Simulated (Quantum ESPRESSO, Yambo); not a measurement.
# SnS2 (2H monolayer): G0W0 with Yambo, start to end, part 3 of 3

How does a plane-wave GW calculation on SnS2 (2H monolayer) run from the first input to the gap?

Quantum ESPRESSO 7.5 and Yambo 5.3.0; PBE and many-body steps on it, plane waves. Known limits of the many-body steps: not at the basis limit.

So far. Step 3 (Bands along the symmetry lines): The gap is 0.743 eV, as in the run before at this level. Step 4 (Empty states on the mesh, 9×9×1 mesh, 144 bands): On this mesh the gap is 0.814 eV. The earlier step found 0.743 eV, so this mesh misses an edge.

## 6. Screening and self-energy, 9×9×1 mesh, 144 bands, screening to 74.8 eV

Now the one-shot GW correction: screening in the RPA, then the self-energy of the levels asked for.

This step: G0W0 on PBE with spin-orbit coupling, plane waves, norm-conserving pseudopotentials.

gw3.in reads:

```
HF_and_locXC
gw0
dyson
ppa
em1d
rim_cut
rim_w
RandQpts= 3000000
RandGvec= 100 RL
CUTGeo= "slab z"
RandGvecW= 9 RL
EXXRLvcs= 84 Ry
VXCRLvcs= 336 Ry
Chimod= "HARTREE"
% BndsRnXp
 1 | 144 |
%
NGsBlkXp= 5.5 Ry
% LongDrXp
 1 | 1 | 0 |
%
% GbndRnge
 1 | 144 |
%
DysSolver= "n"
ExtendOut
PPAPntXp= 27.21138 eV
% QPkrange
 1 | 1 | 31 | 38 |
 5 | 5 | 31 | 38 |
%
```

Run with:

```sh
OMP_NUM_THREADS=1 mpirun -n 4 yambo -F gw3.in -J gw3 -C gw3 > gw3.log
```

Output:

```text
 Yambo, version 5.3.0

 [02] CORE Variables Setup
 =========================

  [... cell, symmetries and grids as in the set-up ...]

  [02.05] Energies & Occupations
  ==============================

  [X] === General ===
  [X] Electronic Temperature                        :  0.000000  0.000000 [eV K]
  [X] Bosonic    Temperature                        :  0.000000  0.000000 [eV K]
  [X] Finite Temperature mode                       : no
  [X] El. density                                   :  0.20001E+24 [cm-3]
  [X] Fermi Level                                   : -0.700983 [eV]

  [X] === Gaps and Widths ===
  [X] Conduction Band Min                           :  0.813634 [eV]
  [X] Valence Band Max                              :  0.000000 [eV]
  [X] Filled Bands                                  :   34
  [X] Empty Bands                                   :   35  144
  [X] Direct Gap                                    :  1.067186 [eV]
  [X] Direct Gap localized at k                     :  1
  [X] Indirect Gap                                  :  0.813634 [eV]
  [X] Indirect Gap between kpts                     :   1   5
  [X] Last valence band width                       :  0.599021 [eV]
  [X] 1st conduction band width                     :  1.210011 [eV]

 [03] Transferred momenta grid and indexing
 ==========================================

 IBZ Q-points                                      :  12
 BZ  Q-points                                      :   81

 K/Q-points units:
 rlu = crystal or reduced units; cc = cartesian coordinates; iku = interal k-units

 Q [ 1]         [rlu]:  0.000000  0.000000  0.000000
 Q [ 2]         [rlu]: -0.11910E-16  0.11111       0.0000
 Q [ 3]         [rlu]: -0.23819E-16  0.22222       0.0000
 Q [ 4]         [rlu]: -0.35729E-16  0.33333       0.0000
 Q [ 5]         [rlu]: -0.47638E-16  0.44444       0.0000
 Q [ 6]         [rlu]:  0.111111  0.111111  0.000000
 Q [ 7]         [rlu]:  0.111111  0.222222  0.000000
 Q [ 8]         [rlu]:  0.111111  0.333333  0.000000
 Q [ 9]         [rlu]:  0.111111  0.444444  0.000000
 Q [10]         [rlu]:  0.222222  0.222222  0.000000
 Q [11]         [rlu]:  0.222222  0.333333  0.000000
 Q [12]         [rlu]:  0.333333  0.333333  0.000000

 [04] Coloumb potential Random Integration (RIM)
 ===============================================

 Performing RIM of v_slab

  [04.01] RIM initialization
  ==========================

  * Diagonal components only detected *

  8 x (sBL volume)        :  0.021356 [a.u.]
  sBZ random points       :  3000000
  Points outside the sBZ  :  24000829
  RL volume               :  0.216232 [a.u.]
  Integrated volume       :  0.216225 [a.u.]

  [04.02] RIM integrals
  =====================

  Gamma point sphere radius             :  0.027689 [a.u.]
  Points outside the sphere             :  2398884
  [Int_sBZ(q=0) 1/q^2]*(Vol_sBZ)^(-1/3) =:  7.189894
                                 should be <:  7.795600

  Summary of Coulomb integrals for non-metallic bands |Q|[au] RIM/Bare

  Q [1] 0.100000E-4 0.922302 * Q [2] 0.117925 0.880382
  Q [6] 0.204253 0.978840 * Q [3] 0.235851 0.992525
  Q [7] 0.312001 1.005955 * Q [4] 0.353776 1.007887
  Q [10] 0.408506 1.008101 * Q [8] 0.425186 1.007978
  Q [5] 0.471702 1.007313 * Q [11] 0.514025 1.006530
  Q [9] 0.540402 1.006088 * Q [12] 0.612759 1.004918
  Non-periodic chartesian directions : none
  Optical renormalization            :  28.34589 [au]
  Polarizability dimension           : length

 [05] Coloumb potential CutOffslab
 =================================

 Cut directionsZ
 Slab Cutoff:Z
 Symmetry test passed : yes

 [06] Dipoles
 ============

  [06.01] Setup: observables and procedures
  =========================================

  [WARNING] [x,Vnl] slows the Dipoles computation. To neglect it rename the ns.kb_pp file

 [07] Dynamic Dielectric Matrix (PPA)
 ====================================

 [WR./gw3//ndb.pp]---------------------------------------------------------------
  Brillouin Zone Q/K grids (IBZ/BZ)                :   12   81   12   81
  RL vectors                                       :  17943 [WF]
  Coulomb cutoff potential                         : slab z
  Electronic Temperature                           :  0.000000 [K]
  Bosonic    Temperature                           :  0.000000 [K]
  PPA    diel. fun.  energies                      : Perdew, Burke & Ernzerhof(X)+Perdew, Burke & Ernzerhof(C)
  wavefunctions                                    : Perdew, Burke & Ernzerhof(X)+Perdew, Burke & Ernzerhof(C)
  Global Gauge                                     : length
  X matrix size                                    :  305
  X band range                                     :    1  144
  X e/h energy range                               : -1.000000 -1.000000 [eV]
  X Time ordering                                  : R
  X Hxc Kernel                                     : HARTREE
  X Drude frequency                                :  0.000000  0.000000
  X poles                                          :  100.0000 [o/o]
  RL vectors in the sum                            :  17943
  [r,Vnl] included                                 : yes
  Field direction                                  :  0.707107E-5  0.707107E-5   0.00000
  BZ energy Double Grid                            : no
  BZ energy DbGd points                            : 0
  BZ Q point size factor                           : -1.000000
  X Optical Averaged directions                    : none

 [08] Local Exchange-Correlation + Non-Local Fock
 ================================================

 [VXC] Plane waves :  119265
 [EXS] Plane waves :  14891

 QP @ state[ 1 ] K range:  1  1
 QP @ state[ 1 ] b range:   31   38
 QP @ state[ 2 ] K range:   5   5
 QP @ state[ 2 ] b range:   31   38

 [xc] Functional : Perdew, Burke & Ernzerhof(X)+Perdew, Burke & Ernzerhof(C)
 [xc] LIBXC used to calculate xc functional
  PP Number of Atomic Species                      :  2
  NLCC RL compoments                               :  119265
  PP Number of Atomic Species                      :  2
  NLCC RL compoments                               :  119265

 [xc] E_xc :  -22.31515 [Ha]
      E_xc :  -44.63030 [Ry]

  Local XC kind (lXC) : Perdew, Burke & Ernzerhof(X)+Perdew, Burke & Ernzerhof(C)
  Non-Local XC kind (nlXC) : Hartree-Fock

  Corrections @ K [1] :  [eV]
 <31|nlXC|31> = -15.84346 -0.37150E-17 <31|lXC|31> = -13.46536 -0.55317E-18
 <32|nlXC|32> = -15.84345  0.36323E-18 <32|lXC|32> = -13.46535 -0.10326E-16
 <33|nlXC|33> = -15.77875 -0.12674E-16 <33|lXC|33> = -13.45764 -0.50535E-17
 <34|nlXC|34> = -15.77875  0.12677E-16 <34|lXC|34> = -13.45763  0.25023E-17
 <35|nlXC|35> = -9.355419  0.22021E-17 <35|lXC|35> = -12.47680  0.000000
 <36|nlXC|36> = -9.355423 -0.25721E-17 <36|lXC|36> = -12.47681  0.000000
 <37|nlXC|37> = -6.754604 -0.62226E-18 <37|lXC|37> = -11.23906  0.000000
 <38|nlXC|38> = -6.754604  0.18874E-18 <38|lXC|38> = -11.23906 -0.94408E-16

  Corrections @ K [5] :  [eV]
 <31|nlXC|31> = -15.82466 -0.10743E-16 <31|lXC|31> = -13.23739 -0.94408E-16
 <32|nlXC|32> = -15.82465 -0.12123E-16 <32|lXC|32> = -13.23738  0.94408E-16
 <33|nlXC|33> = -15.93746  0.49438E-17 <33|lXC|33> = -12.90206  0.18882E-15
 <34|nlXC|34> = -15.93746  0.15731E-16 <34|lXC|34> = -12.90206 -0.18882E-15
 <35|nlXC|35> = -9.273745  0.65810E-18 <35|lXC|35> = -12.56215  0.000000
 <36|nlXC|36> = -9.273743  0.67994E-19 <36|lXC|36> = -12.56214  0.47204E-16
 <37|nlXC|37> = -6.678418 -0.11280E-17 <37|lXC|37> = -10.69582 -0.70806E-16
 <38|nlXC|38> = -6.678417  0.97486E-18 <38|lXC|38> = -10.69582 -0.11801E-16

 [09] Dyson equation: Newton solver
 ==================================

  [09.01] RIM-W interpolation
  ===========================

  [WARNING] RIM-W works only for 2D semiconductors with slab cutoff
  Found compatible q grid: 2D
  q_min[ 1 ]:  0.11111      0.83188E-12   0.0000     [rlu]
   0.111111  0.055556  0.000000 [iku]
  q_min[ 2 ]:  0.11910E-16  0.11111       0.0000     [rlu]
   0.10640E-10  0.11111       0.0000     [iku]
  G-vectors :   9
  G-vectors loaded:   61
  Number of interpolated frequencies:  2

  Evaluating coefficients q = 0
  Evaluating coefficients q = 0

  [09.02] RIM-W integrals
  =======================

  8 x (sBL volume)        :  0.021356 [a.u.]
  sBZ random points       :  3000000
  Points outside the sBZ  :  24000829
  RL volume               :  0.216232 [a.u.]
  Integrated volume       :  0.216225 [a.u.]

  [09.03] RIM integrals
  =====================

  Comparison between head Wc = W - v averages: < Wc > [au] RIM-W/RIM

   < -Wc [Q = 1] > 0.202460E-1 0.219275E-4 * < -Wc [Q = 2] > 0.004833 0.004736
   < -Wc [Q = 3] > 0.001112 0.001098 * < -Wc [Q = 4] > 0.413286E-3 0.409507E-3
   < -Wc [Q = 5] > 0.195015E-3 0.193715E-3 * < -Wc [Q = 6] > 0.001553 0.001533
   < -Wc [Q = 7] > 0.571601E-3 0.566639E-3 * < -Wc [Q = 8] > 0.260156E-3 0.258627E-3
   < -Wc [Q = 9] > 0.136751E-3 0.136136E-3 * < -Wc [Q = 10] > 0.291882E-3 0.290408E-3
   < -Wc [Q = 11] > 0.159942E-3 0.159399E-3 * < -Wc [Q = 12] > 0.998767E-4 0.996433E-4

  Comparison between head Wc = W - v averages: < Wc > [au] RIM-W/RIM

   < -Wc [G = 1,G`=0] > 0.202460E-1 0.219275E-4 * < -Wc [G = 2,G`=0] >-0.886663E-3  0.00000
   < -Wc [G = 3,G`=0] >-0.886663E-3  0.00000 * < -Wc [G = 4,G`=0] >-0.128183E-4  0.00000
   < -Wc [G = 5,G`=0] >-0.128183E-4  0.00000 * < -Wc [G = 6,G`=0] > 0.817019E-4  0.00000
   < -Wc [G = 7,G`=0] > 0.817019E-4  0.00000 * < -Wc [G = 8,G`=0] >-0.956680E-5  0.00000
   < -Wc [G = 9,G`=0] >-0.956680E-5  0.00000

 [10] G0W0 (W PPA)
 =================

 [  GW  ] Bands range     :    1  144
 [GW/PPA] G damping       :  0.100000 [eV]

 QP @ state[ 1 ] K range:  1  1
 QP @ state[ 1 ] b range:   31   38
 QP @ state[ 2 ] K range:   5   5
 QP @ state[ 2 ] b range:   31   38

  Sc/G bands                                       :    1  144
  Sc/G damping                                     :  0.100000 ev
  Sc bands terminator                              : no
  Sx RL components                                 :  14891

  QP @ state[ 1 ] K range                          :  1  1
  QP @ state[ 1 ] b range                          :   31   38
  QP @ state[ 2 ] K range                          :   5   5
  QP @ state[ 2 ] b range                          :   31   38
  GF energies kind                                 : Perdew, Burke & Ernzerhof(X)+Perdew, Burke & Ernzerhof(C)
  GF WF`s kind                                     : Perdew, Burke & Ernzerhof(X)+Perdew, Burke & Ernzerhof(C)
  Xs energies kind                                 : Perdew, Burke & Ernzerhof(X)+Perdew, Burke & Ernzerhof(C)
  Xs WF`s kind                                     : Perdew, Burke & Ernzerhof(X)+Perdew, Burke & Ernzerhof(C)

 [14] Game Over & Game summary
```

This step gave:

| Item | Value |
| --- | --- |
| G0W0 gap on the points computed | 2.352 eV |
| starting gap on the mesh | 0.8136 eV |
| k of the valence top | 0, 0, 0 |
| k of the conduction bottom | 0, 0.4444, 0 |
| least direct G0W0 gap on the computed points | 2.516 eV |
| Z at the valence top | 0.7522 |
| Z at the conduction bottom | 0.7769 |

The gap on the mesh goes from 0.81 eV to 2.35 eV, a correction of +1.54 eV. The start differs from the 0.74 eV found before because the two sample other k points.

Limits: finite bands, cutoff and mesh. v1 is the top filled band, c1 the lowest empty one. The levels before and after the correction (eV, zero at the valence-band top of each column):

```tsv
	conduction bottom	valence top
Kohn-Sham	0.81	0.00
G0W0	2.35	0.00
```

```tsv
	level	energy (eV)
Kohn-Sham	Γ v3	-0.070
Kohn-Sham	Γ v2-v1	0.000
Kohn-Sham	Γ c1-c2	1.067
Kohn-Sham	Γ c3	4.382
Kohn-Sham	(0 0.444 0) v3	-0.639
Kohn-Sham	(0 0.444 0) v2-v1	-0.357
Kohn-Sham	(0 0.444 0) c1-c2	0.814
Kohn-Sham	(0 0.444 0) c3	2.827
G0W0	Γ v3	-0.071
G0W0	Γ v2-v1	0.000
G0W0	Γ c1-c2	2.516
G0W0	Γ c3	5.934
G0W0	(0 0.444 0) v3	-0.704
G0W0	(0 0.444 0) v2-v1	-0.556
G0W0	(0 0.444 0) c1-c2	2.352
G0W0	(0 0.444 0) c3	4.130
```

## 7. Where the time went

Times are wall times on the hardware named with each run. The host was busy with other work, so they are no guide to cost.

```tsv
step	time	memory (GiB)
ground state	2.2 min	1.6
bands along the symmetry lines	60 s	0.95
empty states on the mesh	2.7 min	1.8
```

## 8. Summary of results

| Quantity | Value |
| --- | --- |
| PBE gap | 0.74 eV, indirect |
| G0W0 gap on the mesh | 2.35 eV |
| G0W0 gap over the zone (rigid shift) | 2.28 eV |
| GW settings | 9×9×1 mesh, 144 bands, screening to 74.8 eV, Godby-Needs plasmon pole |
| known limits | not at the basis limit |

**Reading.** G0W0 moves the gap on the mesh from 0.81 eV to 2.35 eV (+1.54 eV), with Z of 0.75 and 0.78 at the edges. The mesh misses the band edges by 0.07 eV in all; a rigid shift gives 2.28 eV for the zone. Only 2 of the mesh's irreducible points were corrected, so a valley elsewhere could overtake. The dearest step here is «screening and self-energy». Bands and cutoff are finite, so the gap is not at the basis limit. The miss can reach some tenths of an eV and take either sign; the mesh is an error of its own. In the G0W0 run levels were corrected at 2 k points alone, so a gap called «on the mesh» is the least over those, and an edge elsewhere would be missed. A denser mesh or path gives a starting gap of 0.74 eV: the GW mesh misses a band edge, so its gaps are not the fundamental one.

[Paths, hosts, dates, memory and timing lines, banners, echoed tables and standing remarks are left out of the program output.]

[Logs are printed without paths, hosts, clocks, repeated set-up lines and the standing remarks that a program may print on its own settings, such as how far it seeks lower states.]

[Runs of the session that timed out or met a known fault of the program may be left out.]

[Hosts, paths, dates, database ids (printed as entryN), source tags and the programs' standing remarks are cut or masked in the printed files.]
